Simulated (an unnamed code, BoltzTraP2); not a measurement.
# CsCuBr2 (invented, CuAu-ordered zincblende type): band edges, effective masses and transport, part 2 of 4

How do electrons and holes move in CsCuBr2 (invented, CuAu-ordered zincblende type)? Find the band edges, their curvature and the transport coefficients against doping.

unnamed code; DFT PBE, scalar-relativistic, plane waves, PAW.

So far, gap on the ground-state mesh (eV): step 2 (a first look on a coarse mesh) 1.11; step 3 (relaxing cell and atoms) 0.986.

### Step 4. Relaxing the structure

Band edges move by tens of meV for each per cent of volume, so cell and ions are relaxed before anything is read from the bands.

Input file input.yaml:

```yaml
crystal:
  lattice:
    - [4.7593149011, 0.0, 0.0]
    - [0.0, 4.7593149011, 0.0]
    - [0.0, 0.0, 7.0552235194]
  atoms:
    - { symbol: Cs, position: [0.0, 0.0, 0.0] }
    - { symbol: Cu, position: [0.5, 0.5, 0.5] }
    - { symbol: Br, position: [0.0, 0.5, 0.3601880861] }
    - { symbol: Br, position: [0.5, 0.0, 0.6398119139] }
kpoints:
  mp_grid: { grid: [6, 6, 4] }
hamiltonian:
  xc: pbe
scf:
  occupations: { method: gaussian, width: 0.02 }
output:
  forces: true
  stress: true
  eigenvalues: true
  write_density: true
  write_potential: true
  elf: true
  volumetric_format: npy
relax:
  adjacent_minimum: "off"
  f_tol: 0.005
  max_steps: 80
  cell: { stress_tol: 0.05 }
```

On the command line:

```
dft run input.yaml --threads 2 --pin off --max-ram 5120MiB --backend cpu --events-out ev --progress --plain --runs-dir out
```

Numbers of over 12 decimals in the logs are rounded to 6 here.

Output:

```text
[...]
Crystal: 4 atoms, lattice volume = 159.808 Å³
Basis set: ecut = 420 eV, 3119 PW (Γ), exchange–correlation on 64×64×96 points (8 copies of the dense FFT grid, shifted against one another)
Bands: 26, of which v1, the nominal top of the filled ones, is band 21 counted from 1 (20 counted from 0)
Symmetry: 8 space group operations
[...]
k-points: 30 of 144 (time reversal used)
[...]
SCF iter   1: F=—  HF=-17865.859765 eV  |F-HF|=—  |Δ(HF+E_count)|=         —  Δρ=2.24e-3  dr2=7.62e-3  ethr=1.77e-3  ⟨swp⟩=8.1  Hψ=4129  notcnv=0
[...]
SCF iter   7: F=-17865.859119 eV  HF=-17865.859119 eV  |F-HF|=4.59e-8  |Δ(HF+E_count)|=   8.16e-7  Δρ=6.94e-6  dr2=6.24e-8  ethr=2.38e-10  ⟨swp⟩=15.0  Hψ=6561  notcnv=0
SCF 1 converged in 7 iterations: F = -17865.859119 eV  dr2 = 6.24e-8
[...]
relax step   1: F+E_penalty+E_count = -17865.85911893 eV  Δ(F+E_penalty+E_count) = +0.000e0 eV  max|allowed force component| = 1.359e-2 eV/Å  Δτ_max = 0.0000 Å  P = -0.323 GPa  Ω = 159.808 Å³  (7 SCF iters, dr2 threshold 1.00e-7 eV, accepted)
Crystal: 4 atoms, lattice volume = 158.219 Å³
Basis set: ecut = 420 eV, 3079 PW (Γ), exchange–correlation on 64×64×96 points (8 copies of the dense FFT grid, shifted against one another)
[...]
SCF iter   6: F=-17865.861898 eV  HF=-17865.861898 eV  |F-HF|=3.24e-8  |Δ(HF+E_count)|=   3.15e-7  Δρ=5.73e-6  dr2=3.98e-8  ethr=7.23e-10  ⟨swp⟩=11.0  Hψ=6097  notcnv=0
SCF 2 converged in 6 iterations: F = -17865.861898 eV  dr2 = 3.98e-8
relax step   2: F+E_penalty+E_count = -17865.86189814 eV  Δ(F+E_penalty+E_count) = -2.779e-3 eV  max|allowed force component| = 1.290e-2 eV/Å  Δτ_max = 0.0040 Å  P = -0.157 GPa  Ω = 158.219 Å³  energy of the carried Pulay correction = +1.648e-4 eV  (6 SCF iters, dr2 threshold 3.04e-7 eV, accepted)
Crystal: 4 atoms, lattice volume = 156.508 Å³
Basis set: ecut = 420 eV, 3063 PW (Γ), exchange–correlation on 64×64×96 points (8 copies of the dense FFT grid, shifted against one another)
[...]
SCF iter   6: F=-17865.863350 eV  HF=-17865.863350 eV  |F-HF|=3.50e-8  |Δ(HF+E_count)|=   5.22e-7  Δρ=6.10e-6  dr2=4.51e-8  ethr=2.05e-10  ⟨swp⟩=9.0  Hψ=6096  notcnv=0
SCF 3 converged in 6 iterations: F = -17865.863350 eV  dr2 = 4.51e-8
relax step   3: F+E_penalty+E_count = -17865.86335044 eV  Δ(F+E_penalty+E_count) = -1.452e-3 eV  max|allowed force component| = 4.366e-3 eV/Å  Δτ_max = 0.0127 Å  P = +0.024 GPa  Ω = 156.508 Å³  energy of the carried Pulay correction = +3.441e-4 eV  (6 SCF iters, dr2 threshold 8.63e-8 eV, accepted)
[...]
relax step   4: F+E_penalty+E_count = -17865.86374788 eV  Δ(F+E_penalty+E_count) = -3.974e-4 eV  max|allowed force component| = 4.237e-4 eV/Å  Δτ_max = 0.0034 Å  P = +0.045 GPa  Ω = 156.295 Å³  energy of the carried Pulay correction = +3.665e-4 eV  (5 SCF iters, dr2 threshold 3.46e-8 eV, accepted)
[...]
relax step   5: F+E_penalty+E_count = -17865.86469516 eV  Δ(F+E_penalty+E_count) = -9.473e-4 eV  max|allowed force component| = 3.818e-2 eV/Å  Δτ_max = 0.0518 Å  P = +0.049 GPa  Ω = 155.377 Å³  energy of the carried Pulay correction = +4.636e-4 eV  (7 SCF iters, dr2 threshold 3.84e-8 eV, accepted)
[...]
relax step   6: F+E_penalty+E_count = -17865.86528112 eV  Δ(F+E_penalty+E_count) = -5.860e-4 eV  max|allowed force component| = 1.362e-2 eV/Å  Δτ_max = 0.0271 Å  P = +0.017 GPa  Ω = 156.123 Å³  energy of the carried Pulay correction = +3.846e-4 eV  (7 SCF iters, dr2 threshold 9.11e-8 eV, accepted)
[...]
relax step   7: F+E_penalty+E_count = -17865.86534895 eV  Δ(F+E_penalty+E_count) = -6.784e-5 eV  max|allowed force component| = 7.740e-4 eV/Å  Δτ_max = 0.0054 Å  P = +0.006 GPa  Ω = 156.130 Å³  energy of the carried Pulay correction = +3.839e-4 eV  (6 SCF iters, dr2 threshold 1.16e-8 eV, accepted)
Basis set: ecut = 420 eV, 3057 PW (Γ), exchange–correlation on 64×64×100 points (8 copies of the dense FFT grid, shifted against one another)
[...]
SCF iter   9: F=-17865.864822 eV  HF=-17865.864822 eV  |F-HF|=1.09e-11  |Δ(HF+E_count)|=  1.49e-10  Δρ=4.76e-8  dr2=1.14e-11  ethr=1.00e-12  ⟨swp⟩=6.1  Hψ=3701  notcnv=0
SCF 8 converged in 9 iterations: F = -17865.864822 eV  dr2 = 1.14e-11
relax step   8: F+E_penalty+E_count = -17865.86482246 eV  Δ(F+E_penalty+E_count) = +5.265e-4 eV  max|allowed force component| = 8.883e-4 eV/Å  Δτ_max = 0.0000 Å  P = +0.008 GPa  Ω = 156.130 Å³  stress off target by 8.71e-3 GPa  SCF on the basis re-selected at this cell (its energy is not comparable with the rows above)  (9 SCF iters)
[...]
SCF converged after 9 iterations
Free energy (F): -17865.864822 eV
[...]
Internal energy: -17865.864822 eV  (E = F + TS)
E sigma→0 (E₀):  -17865.864822 eV
Fermi energy:    4.281597 eV
[...]
--- Forces (eV/Å), atoms counted from 1 ---
  atom   1  Cs     0.00000000     0.00000000     0.00000000
  atom   2  Cu    -0.00000000     0.00000000    -0.00000000
  atom   3  Br    -0.00000000     0.00000000    -0.00088825
  atom   4  Br    -0.00000000     0.00000000     0.00088825
  max |Σ_I F_I| component: 1.57e-16 eV/Å
--- Stress (GPa, compression-positive) ---
        0.008714      -0.000000      -0.000000
       -0.000000       0.008714      -0.000000
       -0.000000      -0.000000       0.007123
  P = ⅓ Tr σ = 0.0082 GPa (0.082 kbar)
--- Band table (eV; the first three rows and the last of 30) ---
  k-point 0: bands = [... 17 lower, 2.9628, 3.5388, 3.5388, 3.6041, 4.7933, 6.6162, 7.3751, 8.1073, ... 1 higher]
  k-point 1: bands = [... 17 lower, 2.9559, 3.5528, 3.5532, 3.5532, 5.1478, 6.7071, 7.1078, 8.2644, ... 1 higher]
  k-point 2: bands = [... 17 lower, 2.9498, 3.5170, 3.5678, 3.5678, 5.7618, 6.1571, 7.6361, 7.7111, ... 1 higher]
  k-point 29: bands = [... 17 lower, 2.8072, 2.8072, 3.3266, 3.3351, 6.8793, 7.6165, 7.6165, 9.2428, ... 1 higher]
--- Relaxed structure (7 steps of the walk, 7 accepted, 1 SCFs on fresh bases) ---
[...]
cell:  # Å, volume = 156.1298 Å³
    - [4.644886, 0, 0]
    - [0, 4.644886, 0.0]
    - [0, 0.0, 7.236619]
  atoms:
    - { symbol: Cs, position: [0, 0, 0] }
    - { symbol: Cu, position: [0.500000, 0.500000, 0.5] }
    - { symbol: Br, position: [0, 0.500000, 0.353067] }
    - { symbol: Br, position: [0.500000, 0, 0.646933] }
```

It took 49 s on 2 threads of Arm Neoverse V2, shared host; peak memory 0.44 GiB; 97 s of CPU time.

The steps of the relaxation:

```csv
step,energy less that of the first step (eV),largest force component (eV/Å),pressure (GPa),volume (Å³)
1,0.0000,0.0136,-0.32,159.81
2,-0.0028,0.0129,-0.16,158.22
3,-0.0042,0.0044,0.02,156.51
4,-0.0046,0.0004,0.05,156.29
5,-0.0056,0.0382,0.05,155.38
6,-0.0062,0.0136,0.02,156.12
7,-0.0062,0.0008,0.01,156.13
8*,-0.0057,0.0009,0.01,156.13
```

Relaxation steps marked * repeat the geometry before them on a plane-wave basis chosen anew for their cell, so energy and pressure can jump there.

The run keeps the 8 symmetry operations that it works with, so distortions that break them were not tested.

```csv
"conventional cell, symmetrised",before,after,change
a (Å),4.759,4.645,-2.4 %
b (Å),4.759,4.645,-2.4 %
c (Å),7.055,7.237,+2.6 %
volume (Å³/atom),39.95,39.03,-2.3 %
```

The atoms that moved most (Å, as changes of fractional coordinates times the final cell):

```csv
atom,dx,dy,dz,length
Br4,0.000,0.000,0.052,0.052
Br3,0.000,0.000,-0.052,0.052
```

The relaxed structure:

```xyz
4
Lattice="4.6449 0.0000 0.0000 0.0000 4.6449 0.0000 0.0000 0.0000 7.2366" Properties=species:S:1:pos:R:3 pbc="T T T"
Cs    0.0000    0.0000    0.0000
Cu    2.3224    2.3224    3.6183
Br    0.0000    2.3224    2.5550
Br    2.3224    0.0000    4.6816
```

Numbers from this step:

| Quantity | Value |
| --- | --- |
| free energy | -17865.8648 eV |
| pressure | 0.008184 GPa |
| energy per atom | -4466.4662 eV |
| volume per atom | 39.03 Å³ |
| VBM k | 0.1667, 0.1667, 0 |
| gap on the ground-state mesh | 1.024 eV |
| direct gap on the ground-state mesh | 1.189 eV |

Electrostatic potential energy in the ac plane at fractional y = 0.000, with atoms of Cs and Br within 0.2 Å of it. With pseudopotentials it is smooth inside the atoms' cores, unlike the true potential.

Values in eV, 21 rows by 14 columns, each cell a mean:
```
-18 -20 -21 -10   1   4   6   6   5   4  -2 -16 -22 -19
-21 -21 -16  -3   3   5   6   6   6   5   1  -9 -19 -22
-16 -12  -5   2   5   6   6   7   6   6   4   0  -8 -14
 -1   1   3   5   6   6   5   5   5   6   6   4   2   0
  5   5   6   6   5   1  -8 -11  -4   3   6   6   6   5
  7   7   7   6   0 -21 -45 -50 -37 -10   4   7   7   7
  8   8   8   5  -7 -43 -56 -56 -54 -29   2   7   8   8
  9   9   8   5  -9 -46 -56 -56 -55 -32   1   7   8   9
  9   9   8   6  -1 -28 -52 -56 -45 -15   4   8   9   9
  9   9   9   8   5  -3 -16 -20 -10   1   6   8   9   9
  9   9   9   9   7   6   4   3   4   6   8   9   9   9
  9   9   9   9   8   8   7   7   8   8   9   9   9   9
  9   9   9   9   9   8   8   8   8   8   9   9   9   9
  8   8   8   8   8   8   8   8   8   8   8   8   8   8
  7   7   8   8   8   8   8   8   8   8   8   8   8   7
  6   6   6   7   7   7   7   7   7   7   7   7   6   6
  3   3   4   5   6   7   7   7   7   6   6   5   4   3
 -9  -6  -1   3   5   6   6   6   6   5   4   2  -3  -8
-21 -19 -12  -1   3   5   6   6   5   4   2  -5 -15 -20
-19 -21 -20  -7   2   4   5   5   5   4  -1 -14 -21 -20
-17 -19 -22 -11   1   4   5   5   5   3  -3 -18 -21 -18
```
Columns run along a (4.6 Å; values clipped at the 3rd and 97th percentile), rows up along c (7.2 Å). Atoms in or near the plane, at fractional coordinates: Cs at (0.00, 0.00), Br at (0.50, 0.65).

Valence density in the ac plane at fractional y = 0.000, with atoms of Cs and Br within 0.2 Å of it. It is the smooth field of the valence electrons, not physical close to the nuclei.

Values in e/Å³, 21 rows by 14 columns, each cell a mean:
```
0.4 0.9 1.0 0.5 0.2 0.1 0.0 0.0 0.0 0.1 0.3 0.8 1.1 0.6
1.0 1.0 0.8 0.4 0.1 0.1 0.0 0.0 0.0 0.1 0.2 0.5 0.9 1.1
0.8 0.6 0.4 0.2 0.1 0.1 0.1 0.1 0.1 0.1 0.1 0.3 0.5 0.7
0.3 0.2 0.1 0.1 0.1 0.2 0.3 0.3 0.2 0.2 0.1 0.1 0.2 0.2
0.1 0.1 0.1 0.1 0.3 0.5 0.7 0.8 0.7 0.4 0.2 0.1 0.1 0.1
0.0 0.0 0.1 0.2 0.5 1.0 1.1 1.1 1.1 0.8 0.3 0.1 0.1 0.0
0.0 0.0 0.1 0.3 0.7 1.1 0.7 0.5 1.0 1.0 0.5 0.2 0.1 0.0
0.0 0.0 0.1 0.3 0.7 1.1 0.6 0.3 0.9 1.1 0.5 0.2 0.1 0.0
0.0 0.0 0.1 0.2 0.5 1.0 1.1 1.0 1.1 0.8 0.4 0.1 0.0 0.0
0.0 0.0 0.0 0.1 0.3 0.6 0.8 0.9 0.7 0.4 0.2 0.1 0.0 0.0
0.0 0.0 0.0 0.1 0.1 0.2 0.3 0.4 0.3 0.2 0.1 0.0 0.0 0.0
0.0 0.0 0.0 0.0 0.0 0.1 0.1 0.1 0.1 0.1 0.0 0.0 0.0 0.0
0.0 0.0 0.0 0.0 0.0 0.0 0.0 0.0 0.0 0.0 0.0 0.0 0.0 0.0
0.0 0.0 0.0 0.0 0.0 0.0 0.0 0.0 0.0 0.0 0.0 0.0 0.0 0.0
0.0 0.0 0.0 0.0 0.0 0.0 0.0 0.0 0.0 0.0 0.0 0.0 0.0 0.0
0.0 0.0 0.0 0.0 0.0 0.0 0.0 0.0 0.0 0.0 0.0 0.0 0.0 0.0
0.1 0.1 0.1 0.0 0.0 0.0 0.0 0.0 0.0 0.0 0.0 0.0 0.1 0.1
0.5 0.4 0.3 0.1 0.0 0.0 0.0 0.0 0.0 0.0 0.1 0.2 0.3 0.5
1.0 0.9 0.6 0.3 0.1 0.0 0.0 0.0 0.0 0.0 0.1 0.4 0.8 1.0
0.7 1.0 1.0 0.5 0.1 0.0 0.0 0.0 0.0 0.1 0.3 0.7 1.1 0.9
0.1 0.7 1.1 0.6 0.2 0.1 0.0 0.0 0.0 0.1 0.3 0.9 1.0 0.4
```
Columns run along a (4.6 Å), rows up along c (7.2 Å). Atoms in or near the plane, at fractional coordinates: Cs at (0.00, 0.00), Br at (0.50, 0.65).

ELF in the ac plane at fractional y = 0.000, with atoms of Cs and Br within 0.2 Å of it. It is the smooth field of the valence electrons, not physical close to the nuclei.

Ten even steps from '_' (0.00) to '@' (0.89), each cell a mean:
```
..++@@@@++..______::%%@@%%::
##@@@@##::__....__..==%%@@%%
@@@@##--..::==++--....++%%@@
##**::..--**%%%%%%++....==##
....__--##@@@@@@@@@@**..__..
____::##@@@@##**%%@@@@++..__
__..++%%@@%%..__==@@@@##--__
__..++%%@@##..__--@@@@%%--__
____==%%@@@@++==##@@@@**::__
____::**%%@@@@@@@@@@##==..__
______::++##%%%%%%##==..____
________::==++++++--..______
__________....::..__________
____________________________
____________________________
____________________________
++==--..______________::--++
@@@@%%**--________..==##%%@@
@@@@@@@@**::______--##@@@@@@
==##@@@@##--____..++%%@@@@++
__--@@@@##::______==@@@@##..
```
Columns run along a (4.6 Å), rows up along c (7.2 Å). Atoms in or near the plane, at fractional coordinates: Cs at (0.00, 0.00), Br at (0.50, 0.65).

### Step 5. Tighter thresholds

The runs that follow take small differences, which need a base closer to rest than an ordinary relaxation gives.

Input file input.yaml:

```yaml
crystal:
  lattice:
    - [4.644885591, 0.0, 0.0]
    - [0.0, 4.644885591, 0.0]
    - [0.0, 0.0, 7.2366186843]
  atoms:
    - { symbol: Cs, position: [0.0, 0.0, 0.0] }
    - { symbol: Cu, position: [0.5, 0.5, 0.5] }
    - { symbol: Br, position: [0.0, 0.5, 0.3530669792] }
    - { symbol: Br, position: [0.5, 0.0, 0.6469330208] }
kpoints:
  mp_grid: { grid: [6, 6, 4] }
hamiltonian:
  xc: pbe
scf:
  occupations: { method: fixed }
output:
  forces: true
  stress: true
  eigenvalues: true
relax:
  adjacent_minimum: "off"
  f_tol: 0.001
  max_steps: 60
  cell: { stress_tol: 0.01 }
```

Output:

```text
[...]
Crystal: 4 atoms, lattice volume = 156.130 Å³
Basis set: ecut = 420 eV, 3057 PW (Γ), exchange–correlation on 64×64×100 points (8 copies of the dense FFT grid, shifted against one another)
Bands: 26, of which v1, the nominal top of the filled ones, is band 21 counted from 1 (20 counted from 0)
Symmetry: 8 space group operations
[...]
--- Relaxed structure (1 steps of the walk, 1 accepted, 1 SCFs on fresh bases) ---
[...]
cell:  # Å, volume = 156.1298 Å³
    - [4.644885591, 0.0, 0.0]
    - [0.0, 4.644885591, 0.0]
    - [0.0, 0.0, 7.2366186843]
  atoms:
    - { symbol: Cs, position: [0.0, 0.0, 0.0] }
    - { symbol: Cu, position: [0.5, 0.5, 0.5] }
    - { symbol: Br, position: [0.0, 0.5, 0.3530669792] }
    - { symbol: Br, position: [0.5, 0.0, 0.6469330208] }
[key lines of the parts left out:]
SCF converged after 7 iterations
Free energy (F): -17865.864822 eV
Fermi energy:    3.769389 eV
P = ⅓ Tr σ = 0.0082 GPa (0.082 kbar)
```

Elapsed: 13 s, on 2 threads; peak memory 0.43 GiB.

Little changed from the start: no atom moved by 0.005 Å and no cell edge by 0.1 %.

This step gave:

```yaml
pressure: 0.008182 GPa
```

### Step 6. Bands over the whole zone

Transport needs the bands over the whole zone. They are solved at fixed density on 12×12×8 points, with empty bands.

input.yaml, the sections that differ from step 5:

```yaml
kpoints:
  mp_grid: { grid: [6, 6, 4] }
  band_path:
    path:
      - [[0.0, 0.0, 0.0], [0.0, 0.5, 0.0], [0.5, 0.5, 0.0], [0.0, 0.0, 0.0], [0.0, 0.0, 0.5], [0.0, 0.5, 0.5], [0.5, 0.5, 0.5], [0.0, 0.0, 0.5]]
      - [[0.0, 0.5, 0.0], [0.0, 0.5, 0.5]]
      - [[0.5, 0.5, 0.0], [0.5, 0.5, 0.5]]
    npoints: 8
scf:
  occupations: { method: gaussian, width: 0.01 }
  n_extra_bands: 10
output:
  eigenvalues: true
  boltztrap: { nscf_kmesh: [12, 12, 8] }
checkpoint:
  read: start.run
  write: ck
  compress: false
  write_wavefunctions: false
  write_every: 100000
# crystal, hamiltonian: as in step 5
# relax: removed
```

Output:

```text
Warning: checkpoint.read: basis.xc_grid differs: saved 2, current 1 (points along each axis for each point of the dense box; where the key is left out runs that use forces, runs that use the stress, dielectric runs by a finite field, finite-displacement phonons, runs of phonons.displacement_patterns under a GGA or a meta-GGA, phonons by method: dfpt, dielectric runs by the response, runs on support functions, runs on [...]
[...]
Crystal: 4 atoms, lattice volume = 156.130 Å³
Basis set: ecut = 420 eV, 3057 PW (Γ)
Bands: 31, of which v1, the nominal top of the filled ones, is band 21 counted from 1 (20 counted from 0)
Symmetry: 8 space group operations
[...]
k-points: 30 of 144 (time reversal used)
[...]
SCF iter   3: F=-17865.865092 eV  HF=-17865.865092 eV  |F-HF|=4.21e-9  |Δ(HF+E_count)|=   6.82e-9  Δρ=5.21e-7  dr2=4.45e-10  ethr=2.37e-12  ⟨swp⟩=1.0  Hψ=2382  notcnv=0
SCF 1 converged in 3 iterations: F = -17865.865092 eV  dr2 = 4.45e-10
[...]
NSCF: frozen V_eff on 75 k-points
[...]
SCF converged after 3 iterations
Free energy (F): -17865.865092 eV
[...]
Internal energy: -17865.865092 eV  (E = F + TS)
E sigma→0 (E₀):  -17865.865092 eV
Fermi energy:    4.281392 eV
[...]
--- Band table (eV; the first three rows and the last of 30) ---
  k-point 0: bands = [... 17 lower, 2.9627, 3.5388, 3.5388, 3.6041, 4.7933, 6.6162, 7.3753, 8.1072, ... 6 higher]
  k-point 1: bands = [... 17 lower, 2.9559, 3.5528, 3.5532, 3.5532, 5.1478, 6.7071, 7.1081, 8.2643, ... 6 higher]
  k-point 2: bands = [... 17 lower, 2.9497, 3.5170, 3.5678, 3.5678, 5.7617, 6.1573, 7.6365, 7.7109, ... 6 higher]
  k-point 29: bands = [... 17 lower, 2.8071, 2.8071, 3.3266, 3.3351, 6.8794, 7.6161, 7.6161, 9.2429, ... 6 higher]
```

The job ended after 34 s (2 threads; peak memory 0.59 GiB; 68 s of CPU time).

Numbers from this step:

```yaml
free_energy: -17865.8651 eV
energy_per_atom: -4466.4663 eV
```

The electronic bands at the labelled points (eV, zero at the Fermi level of the run; v1 is the highest filled band, c1 the lowest empty one):

```csv
point,v4,v3,v2,v1,c1,c2,c3,c4
Γ,-1.32,-0.74,-0.74,-0.68,0.51,2.33,3.09,3.83
halfway,-1.30,-1.17,-0.81,-0.57,1.39,2.90,3.24,4.37
X,-1.34,-1.10,-0.94,-0.59,2.19,2.77,3.71,4.65
halfway,-1.41,-1.32,-1.06,-0.67,2.82,3.37,3.52,4.15
M,-1.47,-1.47,-1.01,-0.88,2.27,3.87,3.87,5.28
halfway,-1.32,-1.25,-1.06,-0.56,2.30,3.40,3.47,4.21
Γ,-1.32,-0.74,-0.74,-0.68,0.51,2.33,3.09,3.83
halfway,-1.32,-0.73,-0.73,-0.73,0.87,2.43,2.83,3.98
Z,-1.33,-0.76,-0.71,-0.71,1.48,1.88,3.35,3.43
halfway,-1.30,-1.15,-0.78,-0.60,1.91,2.48,3.38,4.13
R,-1.33,-1.09,-0.94,-0.64,2.04,3.13,3.85,4.28
halfway,-1.41,-1.31,-1.01,-0.74,2.67,3.60,3.78,4.05
A,-1.47,-1.47,-0.95,-0.95,2.60,3.33,3.33,4.96
halfway,-1.32,-1.24,-1.02,-0.61,2.58,2.95,3.88,4.10
Z,-1.33,-0.76,-0.71,-0.71,1.48,1.88,3.35,3.43
jump to X,-1.34,-1.10,-0.94,-0.59,2.19,2.77,3.71,4.65
halfway,-1.34,-1.09,-0.94,-0.62,2.11,2.94,3.79,4.44
R,-1.33,-1.09,-0.94,-0.64,2.04,3.13,3.85,4.28
jump to M,-1.47,-1.47,-1.01,-0.88,2.27,3.87,3.87,5.28
halfway,-1.47,-1.47,-0.97,-0.92,2.43,3.57,3.57,5.12
A,-1.47,-1.47,-0.95,-0.95,2.60,3.33,3.33,4.96
```

The path shows an indirect gap of 1.03 eV (valence top between M and Γ, conduction bottom at Γ). The least direct gap is 1.19 eV.

[end of part 2 of 4]

[Launcher and loader lines and one remark on files are left out of these logs.]

[Logs are printed without paths, hosts, clocks, repeated set-up lines and the standing remarks that a program may print on its own settings, such as how far it seeks lower states.]

[Hosts, paths, dates, database ids (printed as entryN), source tags and the programs' standing remarks are cut or masked in the printed files.]
